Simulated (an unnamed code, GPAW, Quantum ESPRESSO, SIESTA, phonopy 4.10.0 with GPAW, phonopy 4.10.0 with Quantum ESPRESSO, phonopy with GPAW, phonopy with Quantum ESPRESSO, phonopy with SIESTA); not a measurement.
**ScBiSe3 (Pm-3m): frozen phonons in the unit cell**

Aim: the zone-centre modes of ScBiSe3 (Pm-3m) from the forces on displaced atoms, in more than one program.

Program: Quantum ESPRESSO 7.5. Level of theory: DFT PBE, plane waves, GBRV ultrasoft pseudopotentials (first level). Results are calculated unless marked as measured.

This is a report of a sequence of runs, with most program output left out.

The structure was built from a prototype and need not be the compound's stable phase.

## 1. Starting point

The structure is cubic, space group Pm-3m (No. 221). The conventional cell has a = 5.296 Å, b = 5.296 Å, c = 5.296 Å, α = 90.00°, β = 90.00°, γ = 90.00°. Bi has 12 Se at 3.74 Å nearest. Nearest to Sc lie 6 Se at 2.65 Å. Nearest to Se lie 2 Sc at 2.65 Å. Farther neighbours and most contacts between anions are not listed.

## 2. A first look

A cheap run with smearing and empty bands tells whether the crystal has a gap, which sets the smearing width and the k meshes later on.

This step: DFT PBE, scalar-relativistic, plane waves, PAW; PAW set soft_1 (unnamed code).

File input.yaml:

```yaml
crystal:
  lattice:
    - [5.2962, 0.0, 0.0]
    - [0.0, 5.2962, 0.0]
    - [0.0, 0.0, 5.2962]
  atoms:
    - { symbol: Bi, position: [0.0, 0.0, 0.0] }
    - { symbol: Sc, position: [0.5, 0.5, 0.5] }
    - { symbol: Se, position: [0.5, 0.5, 0.0] }
    - { symbol: Se, position: [0.5, 0.0, 0.5] }
    - { symbol: Se, position: [0.0, 0.5, 0.5] }
kpoints:
  mp_grid: { grid: [4, 4, 4] }
hamiltonian:
  xc: pbe
  pseudopotentials: { kind: paw, paw: { folder: soft_1 } }
scf:
  occupations: { method: gaussian, width: 0.1 }
output:
  forces: true
  stress: true
  eigenvalues: true
```

Launch:

```sh
$ dft run input.yaml --threads 4 --pin off --max-ram 9216MiB --backend cpu --events-out ev --progress --plain --runs-dir out
```

Run time: 1.2 s. Hardware: 4 threads of Arm Neoverse V2, shared host; peak memory 0.49 GiB.

Worked out from the results:

- pressure: -4.201 GPa
- volume per atom: 29.71 Å³
- gap on the k-mesh: 0 eV

No gap opens on this mesh, so smearing is kept; the start stands at -4.2 GPa.

## 3. The level's own cell, Quantum ESPRESSO PBE

A level has its own equilibrium cell, which is sought here; levels that aren't relaxed below take the first one's cell. Plane waves with GBRV ultrasoft potentials: the basis doesn't move with the atoms and converges with the cutoff.

This step: DFT PBE, plane waves, GBRV ultrasoft pseudopotentials (Quantum ESPRESSO 7.5).

File relax.py:

```python
import os
import numpy as np
from ase.io import read, write
from ase.calculators.espresso import Espresso, EspressoProfile
from ase.constraints import FixSymmetry
from ase.optimize import BFGS
from ase.filters import FrechetCellFilter

def calculator(label):
    return Espresso(profile=EspressoProfile(command='mpirun -n 4 pw.x -nk 4', pseudo_dir=os.path.abspath('pseudo')), directory=label,
                    pseudopotentials={'Bi': 'Bi.upf', 'Sc': 'Sc.upf', 'Se': 'Se.upf'}, kpts=(8, 8, 8),
                    input_data=dict(ecutwfc=54.0, ecutrho=324.0, occupations='smearing', smearing='fd', degauss=0.00735, conv_thr=1e-10,
                                    mixing_beta=0.7, electron_maxstep=200, tprnfor=True, tstress=True, disk_io='none'))

atoms = read('POSCAR')
atoms.set_constraint(FixSymmetry(atoms, symprec=1e-3))
atoms.calc = calculator('relax')
opt = BFGS(FrechetCellFilter(atoms), trajectory='relax.traj')
if not opt.run(fmax=0.002, steps=80):
    raise RuntimeError('relaxation not converged')
print('cell', atoms.cell.cellpar().round(4), 'volume per atom', round(atoms.get_volume() / len(atoms), 4))
```

File POSCAR:

```
Bi Sc Se
 1.0000000000000000
     5.2961999999999998    0.0000000000000000    0.0000000000000000
     0.0000000000000000    5.2961999999999998    0.0000000000000000
     0.0000000000000000    0.0000000000000000    5.2961999999999998
 Bi  Sc  Se 
   1   1   3
Direct
  0.0000000000000000  0.0000000000000000  0.0000000000000000
  0.4999999999999999  0.4999999999999999  0.4999999999999999
  0.4999999999999999  0.4999999999999999  0.0000000000000000
  0.4999999999999999  0.0000000000000000  0.4999999999999999
  0.0000000000000000  0.4999999999999999  0.4999999999999999
```

Launch:

```sh
$ python relax.py
```

The steps of the relaxation:

| step | energy less that of the first step (eV) | volume (Å³) |
| --- | --- | --- |
| 1 | 0.0000 | 148.56 |
| 2 | -0.0225 | 147.62 |
| 3 | -0.1644 | 134.55 |
| 4 | -0.1673 | 136.11 |
| 5 | -0.1673 | 135.96 |

| conventional cell, symmetrised | before | after | change |
| --- | --- | --- | --- |
| a (Å) | 5.296 | 5.142 | -2.9 % |
| b (Å) | 5.296 | 5.142 | -2.9 % |
| c (Å) | 5.296 | 5.142 | -2.9 % |
| volume (Å³/atom) | 29.71 | 27.19 | -8.5 % |

The relaxed structure:

```cif
data_structure
_symmetry_space_group_name_H-M 'P 1'
_symmetry_Int_Tables_number 1
_cell_length_a 5.1421
_cell_length_b 5.1421
_cell_length_c 5.1421
_cell_angle_alpha 90.000
_cell_angle_beta 90.000
_cell_angle_gamma 90.000
_cell_volume 135.96
loop_
_atom_site_label
_atom_site_type_symbol
_atom_site_fract_x
_atom_site_fract_y
_atom_site_fract_z
_atom_site_occupancy
Bi1 Bi 0.00000 0.00000 0.00000 1
Sc2 Sc 0.50000 0.50000 0.50000 1
Se3 Se 0.50000 0.50000 0.00000 1
Se4 Se 0.50000 0.00000 0.50000 1
Se5 Se 0.00000 0.50000 0.50000 1
```

Numbers from this step:

```yaml
volume_per_atom: 27.19 Å³
```

The cutoff is raised for this step, since the stress converges more slowly than the forces and a low one would shrink the cell.

## 4. Displaced cells, Quantum ESPRESSO PBE (own cell)

At the zone centre all cells move alike, so single atoms of the unit cell are moved, by 0.01 Å along the few directions that symmetry leaves unlike.

File forces.py:

```python
import os
import numpy as np
from ase.io import read, write
from ase.calculators.espresso import Espresso, EspressoProfile
from glob import glob

def calculator(label):
    return Espresso(profile=EspressoProfile(command='mpirun -n 4 pw.x -nk 4', pseudo_dir=os.path.abspath('pseudo')), directory=label,
                    pseudopotentials={'Bi': 'Bi.upf', 'Sc': 'Sc.upf', 'Se': 'Se.upf'}, kpts=(8, 8, 8),
                    input_data=dict(ecutwfc=40.0, ecutrho=240.0, occupations='smearing', smearing='fd', degauss=0.00735, conv_thr=1e-10,
                                    mixing_beta=0.7, electron_maxstep=200, tprnfor=True, tstress=False, disk_io='none'))

forces = []
for name in sorted(glob('POSCAR-*')):
    atoms = read(name, format='vasp')
    atoms.calc = calculator(name.replace('POSCAR', 'disp'))
    forces.append(atoms.get_forces())
    print(name, 'energy', round(atoms.get_potential_energy(), 6), 'eV  largest force', round(float(abs(forces[-1]).max()), 5), 'eV/A', flush=True)
np.save('forces.npy', np.array(forces))
```

File POSCAR:

```
Bi Sc Se
 1.0000000000000000
     5.1420773999999998    0.0000000000000000    0.0000000000000000
     0.0000000000000000    5.1420773999999998    0.0000000000000000
     0.0000000000000000    0.0000000000000000    5.1420773999999998
 Bi  Sc  Se 
   1   1   3
Direct
  0.0000000000000000  0.0000000000000000  0.0000000000000000
  0.5000000000000000  0.5000000000000000  0.5000000000000000
  0.5000000000000000  0.5000000000000000  0.0000000000000000
  0.5000000000000000  0.0000000000000000  0.5000000000000000
  0.0000000000000000  0.5000000000000000  0.5000000000000000
```

File displace.py:

```python
import phonopy
from phonopy.interface.calculator import read_crystal_structure, write_supercells_with_displacements

cell, info = read_crystal_structure('POSCAR', interface_mode='vasp')
ph = phonopy.Phonopy(cell, supercell_matrix=[1, 1, 1], primitive_matrix='P')
ph.generate_displacements(distance=0.01)
write_supercells_with_displacements('vasp', ph.supercell, ph.supercells_with_displacements)
ph.save('phonopy_disp.yaml')
print(len(ph.supercells_with_displacements), 'displaced supercells of', len(ph.supercell), 'atoms')
```

Launch:

```sh
$ python displace.py
$ python forces.py
```

The largest force components lie between 0.036 and 0.091 eV/Å. The forces are taken at 40 Ry, well under the cutoff of the relaxation, so they carry a larger basis error.

## 5. From forces to phonons, Quantum ESPRESSO PBE (own cell)

Forces over shifts give the constants, symmetry fills in the rest, and the drift of the forces is removed so that the acoustic modes vanish at Γ.

File phonons.py:

```python
import numpy as np
import phonopy

ph = phonopy.load('phonopy_disp.yaml', produce_fc=False, is_nac=False)
f = np.load('forces.npy')
ph.forces = f - f.mean(axis=1, keepdims=True)
ph.produce_force_constants()
ph.symmetrize_force_constants()
ph.run_qpoints([[0, 0, 0]])
print('THz', np.round(ph.qpoints.frequencies[0], 3))
ph.set_irreps([0, 0, 0], degeneracy_tolerance=0.05)
ph.show_irreps()
```

Launch:

```sh
$ python phonons.py
```

Numbers from this step:

```
highest optical zone-centre mode (no LO-TO term) : 289.7 cm⁻¹
lowest optical zone-centre mode                  : -104.4 cm⁻¹
```

No LO-TO term; unit eigenvectors of the mass-weighted matrix. Modes at Γ, with each element's share of the kinetic energy (negative means imaginary):

| mode | frequency (cm⁻¹) | symmetry | Bi % | Sc % | Se % |
| --- | --- | --- | --- | --- | --- |
| 1 | -104.4 | T1u | 41 | 1 | 58 |
| 2 | -104.4 | T1u | 41 | 1 | 58 |
| 3 | -104.4 | T1u | 41 | 1 | 58 |
| 4 | -94.2 | T2u | 0 | 0 | 100 |
| 5 | -94.2 | T2u | 0 | 0 | 100 |
| 6 | -94.2 | T2u | 0 | 0 | 100 |
| 7 | -36.2 | T1u | 16 | 41 | 43 |
| 8 | -36.2 | T1u | 16 | 41 | 43 |
| 9 | -36.2 | T1u | 16 | 41 | 43 |
| 10 | 0.0 | T1u | 43 | 9 | 48 |
| 11 | 0.0 | T1u | 43 | 9 | 48 |
| 12 | 0.0 | T1u | 43 | 9 | 48 |
| 13 | 289.7 | T1u | 0 | 49 | 51 |
| 14 | 289.7 | T1u | 0 | 49 | 51 |
| 15 | 289.7 | T1u | 0 | 49 | 51 |

Displacements in mode 2 (-104.4 cm⁻¹), the largest set to 1:
```
Bi1  0.07  0.29  0.74
Sc2  0.02  0.09  0.23
Se3 -0.09 -0.40 -0.07
Se4 -0.09 -0.03 -1.00
Se5 -0.01 -0.40 -1.00
```

Displacements in mode 4 (-94.2 cm⁻¹), the largest set to 1:
```
Bi1  0.00  0.00  0.00
Sc2  0.00  0.00  0.00
Se3  0.00 -0.04  0.00
Se4  0.00  0.00  1.00
Se5  0.00  0.04 -1.00
```

The lowest optical mode at Γ is imaginary, 104i cm⁻¹.

## 6. The level's own cell, GPAW PBE

A level has its own equilibrium cell, which is sought here; levels that aren't relaxed below take the first one's cell. Plane waves don't move with the atoms and converge with the cutoff; the PAW setups add fixed atomic parts.

This step: DFT PBE, scalar-relativistic, plane waves, GPAW PAW setups (GPAW 26.7.0).

File relax.py:

```python
import os
import numpy as np
from ase.io import read, write
from gpaw import GPAW, PW, FermiDirac
from ase.constraints import FixSymmetry
from ase.optimize import BFGS
from ase.filters import FrechetCellFilter

def calculator(label):
    return GPAW(mode=PW(650), xc='PBE', kpts={'size': (8, 8, 8), 'gamma': True}, occupations=FermiDirac(0.1),
                convergence={'forces': 1e-4, 'density': 1e-7}, maxiter=200, txt=label + '.txt')

atoms = read('POSCAR')
atoms.set_constraint(FixSymmetry(atoms, symprec=1e-3))
atoms.calc = calculator('relax')
opt = BFGS(FrechetCellFilter(atoms), trajectory='relax.traj')
if not opt.run(fmax=0.002, steps=80):
    raise RuntimeError('relaxation not converged')
print('cell', atoms.cell.cellpar().round(4), 'volume per atom', round(atoms.get_volume() / len(atoms), 4))
```

POSCAR is that of step 4.

Launch:

```sh
$ mpirun -n 4 gpaw python relax.py
```

Little changed from the start: no atom moved by 0.005 Å and no cell edge by 0.1 %.

Its volume is that of the first level within 0.05 %. The cutoff is raised for this step, since the stress converges more slowly than the forces and a low one would shrink the cell.

## 7. Forces on displaced atoms, GPAW PBE (own cell)

File forces.py:

```python
import os
import numpy as np
from ase.io import read, write
from gpaw import GPAW, PW, FermiDirac
from glob import glob
from ase.parallel import parprint, world

def calculator(label):
    return GPAW(mode=PW(500), xc='PBE', kpts={'size': (8, 8, 8), 'gamma': True}, occupations=FermiDirac(0.1),
                convergence={'forces': 1e-4, 'density': 1e-7}, maxiter=200, txt=label + '.txt')

forces = []
for name in sorted(glob('POSCAR-*')):
    atoms = read(name, format='vasp')
    atoms.calc = calculator(name.replace('POSCAR', 'disp'))
    forces.append(atoms.get_forces())
    parprint(name, 'energy', round(atoms.get_potential_energy(), 6), 'eV  largest force', round(float(abs(forces[-1]).max()), 5), 'eV/A', flush=True)
if world.rank == 0:
    np.save('forces.npy', np.array(forces))
```

File POSCAR:

```
Bi Sc Se
 1.0000000000000000
     5.1416513000000013    0.0000000000000000    0.0000000000000000
     0.0000000000000000    5.1416513000000013    0.0000000000000000
     0.0000000000000000    0.0000000000000000    5.1416513000000013
 Bi  Sc  Se 
   1   1   3
Direct
  0.0000000000000000  0.0000000000000000  0.0000000000000000
  0.4999999999999999  0.4999999999999999  0.4999999999999999
  0.4999999999999999  0.4999999999999999  0.0000000000000000
  0.4999999999999999  0.0000000000000000  0.4999999999999999
  0.0000000000000000  0.4999999999999999  0.4999999999999999
```

displace.py is that of step 4.

Launch:

```sh
$ python displace.py
$ mpirun -n 4 gpaw python forces.py
```

Worked out from the results:

| Property | Result |
| --- | --- |
| net force left over, by displaced cell | 1.00e-5, 1.00e-5, 1.00e-5 eV/Å |

The largest force components lie between 0.036 and 0.092 eV/Å.

## 8. From forces to phonons, GPAW PBE (own cell)

phonons.py is that of step 5.

Launch:

```sh
$ python phonons.py
```

Worked out from the results:

* highest optical zone-centre mode (no LO-TO term): 290.0 cm⁻¹
* lowest optical zone-centre mode: -104.6 cm⁻¹

No LO-TO term; unit eigenvectors of the mass-weighted matrix. The modes at Γ (shares of kinetic energy by element, %) (negative means imaginary):

| mode | frequency (cm⁻¹) | symmetry | Bi % | Sc % | Se % |
| --- | --- | --- | --- | --- | --- |
| 1 | -104.6 | T1u | 41 | 1 | 58 |
| 2 | -104.6 | T1u | 41 | 1 | 58 |
| 3 | -104.6 | T1u | 41 | 1 | 58 |
| 4 | -94.3 | T2u | 0 | 0 | 100 |
| 5 | -94.3 | T2u | 0 | 0 | 100 |
| 6 | -94.3 | T2u | 0 | 0 | 100 |
| 7 | -35.9 | T1u | 16 | 41 | 43 |
| 8 | -35.9 | T1u | 16 | 41 | 43 |
| 9 | -35.9 | T1u | 16 | 41 | 43 |
| 10 | 0.0 | T1u | 43 | 9 | 48 |
| 11 | 0.0 | T1u | 43 | 9 | 48 |
| 12 | 0.0 | T1u | 43 | 9 | 48 |
| 13 | 290.0 | T1u | 0 | 49 | 51 |
| 14 | 290.0 | T1u | 0 | 49 | 51 |
| 15 | 290.0 | T1u | 0 | 49 | 51 |

The highest optical mode goes from 289.7 cm⁻¹ in the first level to 290.0 cm⁻¹ in its own cell, of the same volume.

## 9. The two compared: Quantum ESPRESSO PBE GBRV ultrasoft 40 (own cell) and GPAW PBE 500 (own cell)

Modes are matched by rank at each shared wavevector, so modes of unlike symmetry can be paired where their order differs.

Worked out from the results:

| Item | Value |
| --- | --- |
| root-mean-square difference | 0.24 cm⁻¹ |
| largest difference | 0.32 cm⁻¹ |

Mode numbers are those of the first run; the acoustic modes at Γ are left out. Frequencies side by side, by row:

| q (reciprocal lattice) | mode | Quantum ESPRESSO PBE GBRV ultrasoft 40 (own cell) (cm⁻¹) | GPAW PBE 500 (own cell) (cm⁻¹) |
| --- | --- | --- | --- |
| 0 0 0 | 1 | -104.4 | -104.6 |
| 0 0 0 | 2 | -104.4 | -104.6 |
| 0 0 0 | 3 | -104.4 | -104.6 |
| 0 0 0 | 4 | -94.18 | -94.26 |
| 0 0 0 | 5 | -94.18 | -94.26 |
| 0 0 0 | 6 | -94.18 | -94.26 |
| 0 0 0 | 7 | -36.19 | -35.87 |
| 0 0 0 | 8 | -36.19 | -35.87 |
| 0 0 0 | 9 | -36.19 | -35.87 |
| 0 0 0 | 13 | 289.7 | 290 |
| 0 0 0 | 14 | 289.7 | 290 |
| 0 0 0 | 15 | 289.7 | 290 |

The largest difference on the solved modes is 0.32 cm⁻¹, 0.11 % of the first level's highest frequency.

(Continued in part 2 of 2.)

[Host names and launcher messages were left out of these logs when they were recorded.]

[Logs are printed without paths, hosts, clocks, repeated set-up lines and the standing remarks that a program may print on its own settings, such as how far it seeks lower states.]

[Hosts, paths, dates, database ids (printed as entryN), source tags and the programs' standing remarks are cut or masked in the printed files.]
